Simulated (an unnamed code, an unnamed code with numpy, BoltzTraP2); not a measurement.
Computed results, one entry a study.

```cif
data_liagh2
_symmetry_space_group_name_H-M 'P-4m2'
_symmetry_Int_Tables_number 115
_cell_length_a 3.0041
_cell_length_b 3.0041
_cell_length_c 4.2657
_cell_angle_alpha 90.000
_cell_angle_beta 90.000
_cell_angle_gamma 90.000
_cell_volume 38.50
loop_
_atom_site_label
_atom_site_type_symbol
_atom_site_symmetry_multiplicity
_atom_site_Wyckoff_symbol
_atom_site_fract_x
_atom_site_fract_y
_atom_site_fract_z
_atom_site_occupancy
Li1 Li 1 a 0.00000 0.00000 0.00000 1
Ag1 Ag 1 c 0.50000 0.50000 0.50000 1
H1 H 2 g 0.00000 0.50000 0.24726 1
_calc_subject 'LiAgH2 (invented, CuAu-ordered zincblende type): polar coupling, polarons and model mobilities'
_calc_method 'DFT LDA, scalar-relativistic, plane waves, PAW'
_calc_program 'unnamed code and the unnamed code with numpy post-processing'
_calc_settings_of_one_run 'cutoff 420 eV, 10×10×6 k-mesh, fixed occupations'
_calc_cost '3 runs, 91 s in all on 2 threads of Arm Neoverse V2, shared host (the runs of this entry)'
_calc_notes 'The structure was built from a prototype and need not be the compound’s stable phase. The continuum model cannot tell whether a carrier traps itself on a few atoms, as holes do in many halides and oxides. Two models stand side by side: the polaron model dresses the carrier and counts polar modes alone, while the relaxation-time model keeps the bare mass and adds acoustic and impurity scattering, so their mobilities need not agree. Hellwarth’s formula also reads low where kT is well under the phonon energy, by about 3kT/2ħω. These are closed-form models on parabolic, isotropic bands, good for trends. They leave out intervalley, optical deformation and piezoelectric scattering, so where polar coupling is weak the mobilities can be several times too high, for holes up to ten times. Semilocal functionals usually give gaps that are too small, and light masses that are too light along with them. Spin–orbit coupling is left out, which can shift and split bands of the heavier elements. The structure was built on a prototype and is not known to exist; its stability against other structures was not tested.'
_calc_electron_polaron 'α = 0.216, binding 25.6 meV, Hellwarth mobility (polar modes) 1980 cm²/Vs at 300 K'
_calc_hole_polaron 'α = 0.279, binding 33.1 meV, Hellwarth mobility (polar modes) 640 cm²/Vs at 300 K'
_calc_electron_mobility_model_300_k_1e17_cm_minus3 '1060 cm²/Vs'
_calc_hole_mobility_model_300_k_1e17_cm_minus3 '665 cm²/Vs'
_calc_electron_hydrogenic_level '49.1 meV, effective-mass donor or acceptor, conductivity mass and static constant'
_calc_electron_bohr_radius '16.2 Å'
_calc_hole_hydrogenic_level '116 meV, effective-mass donor or acceptor, conductivity mass and static constant'
_calc_hole_bohr_radius '6.84 Å'
_calc_froehlich_estimate_of_the_gap_shift '-58.2 meV, zero-point, weak-coupling estimate'
_calc_wannier_exciton_binding '55.3, 34.5 meV, with eps_inf and with eps_static'
```

[Launcher and loader lines and one remark on files are left out of these logs.]

[Logs are printed without paths, hosts, clocks, repeated set-up lines and the standing remarks that a program may print on its own settings, such as how far it seeks lower states.]

[Hosts, paths, dates, database ids (printed as entryN), source tags and the programs' standing remarks are cut or masked in the printed files.]
